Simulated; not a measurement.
# Simulated STM of Cu(110)-(2x1)-Sn surface alloy, part 2 of 2

Wanted: filled- and empty-state images of Cu(110)-(2x1)-Sn surface alloy.

Plane-wave DFT, LDA, built-in PAW (the session's first sound run).

So far, work function, upper face (eV): step 2 (relaxing the slab) 4.67; step 3 (images and spectra) 4.68.

### 4. Another functional: hamiltonian.xc = "r2scan"

This step: plane-wave DFT, r2SCAN, built-in PAW; Tersoff-Hamann images, but for the change named below.

The geometry is kept and the functional is r2SCAN; other changes against the main runs: but for the change named below files and cutoff 420 → 500.

File input.yaml:

```yaml
crystal:
  lattice:
    - [3.61, 0.0, 0.0]
    - [0.0, 5.1053109602, 0.0]
    - [0.0, 0.0, 22.5173109602]
  atoms:
    - { symbol: Cu, position: [0.0, 0.0, 0.3774873481] }
    - { symbol: Cu, position: [0.0, 0.5, 0.3774873481] }
    - { symbol: Cu, position: [0.5, 0.25, 0.4341694156] }
    - { symbol: Cu, position: [0.5, 0.75, 0.4341694156] }
    - { symbol: Cu, position: [0.0, 0.0, 0.4852009365] }
    - { symbol: Cu, position: [0.0, 0.5, 0.4869432111] }
    - { symbol: Cu, position: [0.5, 0.2461447551, 0.5421829715] }
    - { symbol: Cu, position: [0.5, 0.7538552449, 0.5421829715] }
    - { symbol: Cu, position: [0.0, 0.0, 0.5921890277] }
    - { symbol: Sn, position: [0.0, 0.5, 0.611303008] }
kpoints:
  mp_grid: { grid: [16, 12, 1] }
hamiltonian:
  xc: r2scan
scf:
  occupations: { method: fermi_dirac, width: 0.05 }
  convergence: { dr2_threshold: 1.0e-09 }
  n_extra_bands: 22
efield:
  axis: 3
  dipole_correction: true
  ramp_position: 0.97
  ramp_width: 0.06
output:
  band_densities: [{ e_range: [-1.0, 0] }, { e_range: [0, 1.0] }]
  write_potential: true
  write_density: true
  volumetric_format: npy
```

On the command line:

```
dft run input.yaml --threads 4 --pin off --max-ram 6144MiB --backend cpu --events-out ev --progress --plain --runs-dir out
```

It took 7.2 min on 4 threads of Arm Neoverse V1, shared host; peak memory 4.7 GiB; 29 min of CPU time.

This step gave:

```yaml
energy_at_zero_smearing: -65716.3582 eV
work_function_upper_face: 4.543 eV
work_function_lower_face: 4.399 eV
dipole_along_the_normal: -0.01467 e·Å
decay_constant_at_minus_1_v: 1.205 Å⁻¹
decay_constant_at_plus_1_v: 1.154 Å⁻¹
step_between_the_vacuum_levels: 0.1440 eV
```

Tip height over the top atom over a1 and a2. Constant current at the density 2.297e-04 e/Å^3, sample bias -1 V.

Ten even steps from '0' (2.50 Å) to '9' (3.31 Å):
```
333332221100000000112223333
444433322111000011122333444
555444433221111112233444455
666555544332222223344555566
777766655444333344455666777
888777766554444445566777788
888888777665555556677788888
999998887766655666778889999
999999887776666667778899999
999999888776666667788899999
999999887776666667778899999
999998887766655666778889999
888888777665555556677788888
888777766554444445566777788
777766655444333344455666777
666555544332222223344555566
555444433221111112233444455
444433322111000011122333444
333332221100000000112223333
333332211100000000111223333
```
Columns: a1 from 0 to 0.963; rows upwards: a2 from 0 to 0.95.

Tip height over the top atom over a1 and a2. Constant current at the density 3.337e-04 e/Å^3, sample bias +1 V.

Ten even steps from '0' (2.43 Å) to '9' (3.31 Å):
```
333333221110000001112233333
444443332211100111223334444
555544433322211222333444555
666665554433322333445556666
777776665544444444556667777
888877766655555555666777888
998888877666555566677888889
999998887776666667778889999
999999888777666677788899999
999999888777666677788899999
999999888777666677788899999
999998887776666667778889999
998888877666555566677888889
888877766655555555666777888
777776665544444444556667777
666665554433322333445556666
555544433322211222333444555
444443332211100111223334444
333333221110000001112233333
333332221100000000112223333
```
Columns: a1 from 0 to 0.963; rows upwards: a2 from 0 to 0.95.

The work function comes to 4.54 eV, -0.14 eV from the first level.

### 5. Another functional: hamiltonian.xc = "rpbe"

This step: plane-wave DFT, RPBE, built-in PAW; Tersoff-Hamann images, but for the change named below.

The geometry is kept and the functional is RPBE; other changes against the main runs: but for the change named below files.

Changes to input.yaml since step 4:

```diff
@@ -19,3 +19,3 @@
 hamiltonian:
-  xc: r2scan
+  xc: rpbe
 scf:
```

Run time: 2.7 min. Hardware: 4 threads; peak memory 3.3 GiB; 11 min of CPU time.

This step gave:

```yaml
energy_at_zero_smearing: -65703.2803 eV
work_function_upper_face: 4.278 eV
work_function_lower_face: 4.230 eV
dipole_along_the_normal: -0.004946 e·Å
decay_constant_at_minus_1_v: 1.133 Å⁻¹
decay_constant_at_plus_1_v: 1.080 Å⁻¹
step_between_the_vacuum_levels: 0.04856 eV
```

Tip height over the top atom over a1 and a2. Constant current at the density 2.830e-04 e/Å^3, sample bias -1 V.

Ten even steps from '_' (2.44 Å) to '@' (3.32 Å):
```
====--------::::....____________....::::--------==
==========----::::......____......::::----========
++++++++++====----::::::....::::::----====++++++++
**********++++++====------------====++++++********
############****++++============++++****##########
%%%%%%%%%%######****++++++++++++****######%%%%%%%%
@@@@@@@@%%%%%%####******++++******####%%%%%%@@@@@@
@@@@@@@@@@%%%%%%####************####%%%%%%@@@@@@@@
@@@@@@@@@@@@%%%%######********######%%%%@@@@@@@@@@
@@@@@@@@@@%%%%%%####************####%%%%%%@@@@@@@@
@@@@@@@@%%%%%%####******++++******####%%%%%%@@@@@@
%%%%%%%%%%######****++++++++++++****######%%%%%%%%
############****++++============++++****##########
**********++++++====------------====++++++********
++++++++++====----::::::....::::::----====++++++++
==========----::::......____......::::----========
====--------::::....____________....::::--------==
----------::::....________________....::::--------
```
Columns: a1 from 0 to 0.96; rows upwards: a2 from 0 to 0.944.

Tip height over the top atom over a1 and a2. Constant current at the density 4.192e-04 e/Å^3, sample bias +1 V.

Ten even steps from '0' (2.34 Å) to '9' (3.34 Å):
```
4443332211000000112233344
4444443322111111223344444
6555554433222222334455555
7766665554433334455566667
8877776665554455566677778
8888887776655556677788888
9999988877666666778889999
9999998887776677788899999
9999998887777777788899999
9999998887776677788899999
9999988877666666778889999
8888887776655556677788888
8877776665554455566677778
7766665554433334455566667
6555554433222222334455555
4444443322111111223344444
4443332211000000112233344
3333322211000000112223333
```
Columns: a1 from 0 to 0.96; rows upwards: a2 from 0 to 0.944.

The work function comes to 4.28 eV, -0.40 eV from the first level.

### 6. Varying the input

This step: plane-wave DFT, LDA, built-in PAW; Tersoff-Hamann images.

A run with a changed input: it repeats the earlier run that gave the images with kpoints.mp_grid.grid from [16, 12, 1] to [4, 3, 1]; its output block differs too.

Changes to input.yaml since step 5:

```diff
@@ -17,5 +17,5 @@
 kpoints:
-  mp_grid: { grid: [16, 12, 1] }
+  mp_grid: { grid: [4, 3, 1] }
 hamiltonian:
-  xc: rpbe
+  xc: lda
 scf:
```

Elapsed: 15 s, on 4 threads; peak memory 1.2 GiB.

```csv
quantity,this run,earlier run,difference
"work function, upper face (eV)",4.596,4.679,-0.083
"work function, lower face (eV)",4.698,4.754,-0.056
dipole along the normal (e·Å),0.01042,0.007616,0.0028
decay constant at -1 V (Å⁻¹),1.183,1.203,-0.021
"corrugation at -1 V, setpoint from 3 Å (Å)",0.6488,0.7978,-0.15
decay constant at +1 V (Å⁻¹),1.138,1.150,-0.011
"corrugation at +1 V, setpoint from 3 Å (Å)",0.7762,0.8964,-0.12
```

What moves beyond 0.01 in its unit (for the dipole 0.5 % and 5e-5 e·Å, for corrugations under 0.1 Å a tenth of their size): dipole along the normal (+0.00281 e·Å), corrugation at -1 V, setpoint from 3 Å (-0.149 Å), corrugation at +1 V, setpoint from 3 Å (-0.12 Å), work function, upper face (-0.0834 eV) and work function, lower face (-0.0558 eV), among others.

The change shows in the results, which are not taken further.

### 7. Varying the input: magnetization = {"spin_polarized": true}

This step: plane-wave DFT, LDA, built-in PAW; Tersoff-Hamann images, but for the change named below.

Another changed input: it repeats the earlier run that gave the images with magnetization to spin_polarized: true; its output block differs too.

input.yaml, the sections that differ from step 6:

```yaml
crystal:
  lattice:
    - [3.61, 0.0, 0.0]
    - [0.0, 5.1053109602, 0.0]
    - [0.0, 0.0, 22.5173109602]
  atoms:
    - { symbol: Cu, position: [0.0, 0.0, 0.3774873481], spin: 0.5 }
    - { symbol: Cu, position: [0.0, 0.5, 0.3774873481], spin: -2.0 }
    - { symbol: Cu, position: [0.5, 0.25, 0.4341694156], spin: 2.0 }
    - { symbol: Cu, position: [0.5, 0.75, 0.4341694156], spin: 0.5 }
    - { symbol: Cu, position: [0.0, 0.0, 0.4852009365], spin: -2.0 }
    - { symbol: Cu, position: [0.0, 0.5, 0.4869432111], spin: 2.0 }
    - { symbol: Cu, position: [0.5, 0.2461447551, 0.5421829715], spin: -2.0 }
    - { symbol: Cu, position: [0.5, 0.7538552449, 0.5421829715], spin: -0.5 }
    - { symbol: Cu, position: [0.0, 0.0, 0.5921890277], spin: 1.0 }
    - { symbol: Sn, position: [0.0, 0.5, 0.611303008], spin: -1.0 }
kpoints:
  mp_grid: { grid: [16, 12, 1] }
magnetization:
  spin_polarized: true
# hamiltonian, scf, efield, output: as in step 6
```

Elapsed: 6.9 min, on 4 threads; peak memory 5.5 GiB.

Numbers from this step:

- energy at zero smearing: -64877.1106 eV
- work function, upper face: 4.679 eV
- work function, lower face: 4.754 eV
- dipole along the normal: 0.007604 e·Å
- decay constant at -1 V: 1.203 Å⁻¹
- corrugation at -1 V, setpoint from 3 Å, polarised tip: 0.7978 Å
- decay constant at +1 V: 1.149 Å⁻¹
- corrugation at +1 V, setpoint from 3 Å, polarised tip: 0.8964 Å
- step between the vacuum levels: -0.07465 eV

Tip height over the top atom over a1 and a2. Constant current at the density 2.415e-04 e/Å^3, sample bias -1 V.

Ten even steps from '_' (2.50 Å) to '@' (3.30 Å):
```
----------::::::....____________....::::::--------
========------::::......____......::::------======
++++++++======----::::........::::----======++++++
**********++++====------::::------====++++********
##########******++++============++++******########
%%%%%%%%%%####******++++++++++++******####%%%%%%%%
@@@@@@@@%%%%%%####******++++******####%%%%%%@@@@@@
@@@@@@@@@@%%%%%%####************####%%%%%%@@@@@@@@
@@@@@@@@@@@@%%%%####************####%%%%@@@@@@@@@@
@@@@@@@@@@%%%%%%####************####%%%%%%@@@@@@@@
@@@@@@@@%%%%%%####******++++******####%%%%%%@@@@@@
%%%%%%%%%%####******++++++++++++******####%%%%%%%%
##########******++++============++++******########
**********++++====------::::------====++++********
++++++++======----::::........::::----======++++++
========------::::......____......::::------======
----------::::::....____________....::::::--------
----------::::....________________....::::--------
```
Columns: a1 from 0 to 0.96; rows upwards: a2 from 0 to 0.944.

Tip height over the top atom over a1 and a2. Constant current at the density 3.634e-04 e/Å^3, sample bias +1 V.

Values in Å, 12 rows by 16 columns, each cell a mean:
```
2.80 2.79 2.76 2.72 2.66 2.59 2.53 2.48 2.47 2.50 2.55 2.62 2.68 2.73 2.77 2.79
2.91 2.90 2.87 2.83 2.77 2.71 2.65 2.60 2.59 2.62 2.67 2.73 2.79 2.84 2.88 2.90
3.07 3.06 3.03 3.00 2.94 2.88 2.83 2.79 2.77 2.80 2.85 2.91 2.96 3.01 3.05 3.07
3.19 3.18 3.15 3.11 3.06 3.01 2.95 2.91 2.90 2.93 2.97 3.03 3.08 3.13 3.16 3.18
3.28 3.27 3.25 3.21 3.16 3.11 3.06 3.02 3.01 3.03 3.07 3.13 3.18 3.22 3.26 3.28
3.31 3.30 3.28 3.24 3.19 3.14 3.09 3.05 3.04 3.06 3.11 3.16 3.21 3.25 3.29 3.31
3.29 3.28 3.26 3.22 3.17 3.12 3.07 3.03 3.02 3.04 3.09 3.14 3.19 3.24 3.27 3.29
3.23 3.22 3.20 3.16 3.11 3.05 3.00 2.96 2.95 2.98 3.02 3.07 3.13 3.17 3.21 3.23
3.10 3.09 3.07 3.03 2.98 2.92 2.86 2.82 2.81 2.83 2.88 2.94 3.00 3.04 3.08 3.10
2.97 2.96 2.94 2.89 2.84 2.78 2.72 2.67 2.66 2.69 2.74 2.80 2.86 2.91 2.95 2.97
2.82 2.81 2.78 2.74 2.68 2.62 2.56 2.51 2.50 2.52 2.58 2.64 2.70 2.76 2.80 2.82
2.76 2.75 2.72 2.68 2.62 2.55 2.49 2.44 2.43 2.46 2.51 2.58 2.64 2.69 2.73 2.75
```
Columns: a1 from 0 to 0.96; rows upwards: a2 from 0 to 0.944.

```csv
quantity,this run,earlier run,difference
"work function, upper face (eV)",4.679,4.679,6.4e-5
"work function, lower face (eV)",4.754,4.754,-6.0e-5
dipole along the normal (e·Å),0.007604,0.007616,-1.3e-5
decay constant at -1 V (Å⁻¹),1.203,1.203,-8.5e-6
"corrugation at -1 V, setpoint from 3 Å (Å)",0.7978,0.7978,-2.2e-8
decay constant at +1 V (Å⁻¹),1.149,1.150,-9.3e-6
"corrugation at +1 V, setpoint from 3 Å (Å)",0.8964,0.8964,2.0e-6
```

Nothing in the table moves by 0.01 in its unit (for the dipole 0.5 % and 5e-5 e·Å). The run took 20 SCF cycles against 13.

### 8. Summary of results

```json
{
  "work function": "4.68 eV",
  "filled states, sample bias -0.3 V, setpoint the mean density at 3 Å": "corrugation 1.1 Å, highest over Sn",
  "filled states, sample bias -0.3 V, setpoint the mean density at 5 Å": "corrugation 0.35 Å, highest over Sn",
  "filled states, sample bias -1 V, setpoint the mean density at 3 Å": "corrugation 0.80 Å, highest over Sn",
  "filled states, sample bias -1 V, setpoint the mean density at 5 Å": "corrugation 0.33 Å, highest over Sn",
  "filled states, sample bias -2 V, setpoint the mean density at 3 Å": "corrugation 0.76 Å, highest over Sn",
  "filled states, sample bias -2 V, setpoint the mean density at 5 Å": "corrugation 0.33 Å, highest over Sn",
  "empty states, sample bias +0.3 V, setpoint the mean density at 3 Å": "corrugation 0.87 Å, highest over Sn",
  "empty states, sample bias +0.3 V, setpoint the mean density at 5 Å": "corrugation 0.33 Å, highest over Sn",
  "empty states, sample bias +1 V, setpoint the mean density at 3 Å": "corrugation 0.90 Å, highest over Sn",
  "empty states, sample bias +1 V, setpoint the mean density at 5 Å": "corrugation 0.42 Å, highest over Sn",
  "empty states, sample bias +2 V, setpoint the mean density at 3 Å": "corrugation 0.65 Å, highest over Sn",
  "empty states, sample bias +2 V, setpoint the mean density at 5 Å": "corrugation 0.26 Å, highest over Sn"
}
```

In words: The bright spots lie over Sn in the filled states and over Sn in the empty states, with corrugations from 0.26 to 1.1 Å. Between 3 and 5 Å the density falls as exp(−2κz) with κ from 1.12 to 1.24 Å⁻¹, so the current drops by a factor of 9.5 to 12 per ångström. The Tersoff-Hamann model takes an s-wave tip and leaves out forces between tip and sample. The in-plane cell was held at the value typed in, not relaxed. Spin-orbit coupling is left out, which matters for the bands of elements this heavy.

[Logs are printed without paths, hosts, clocks, repeated set-up lines and the standing remarks that a program may print on its own settings, such as how far it seeks lower states.]

[Hosts, paths, dates, database ids (printed as entryN), source tags and the programs' standing remarks are cut or masked in the printed files.]
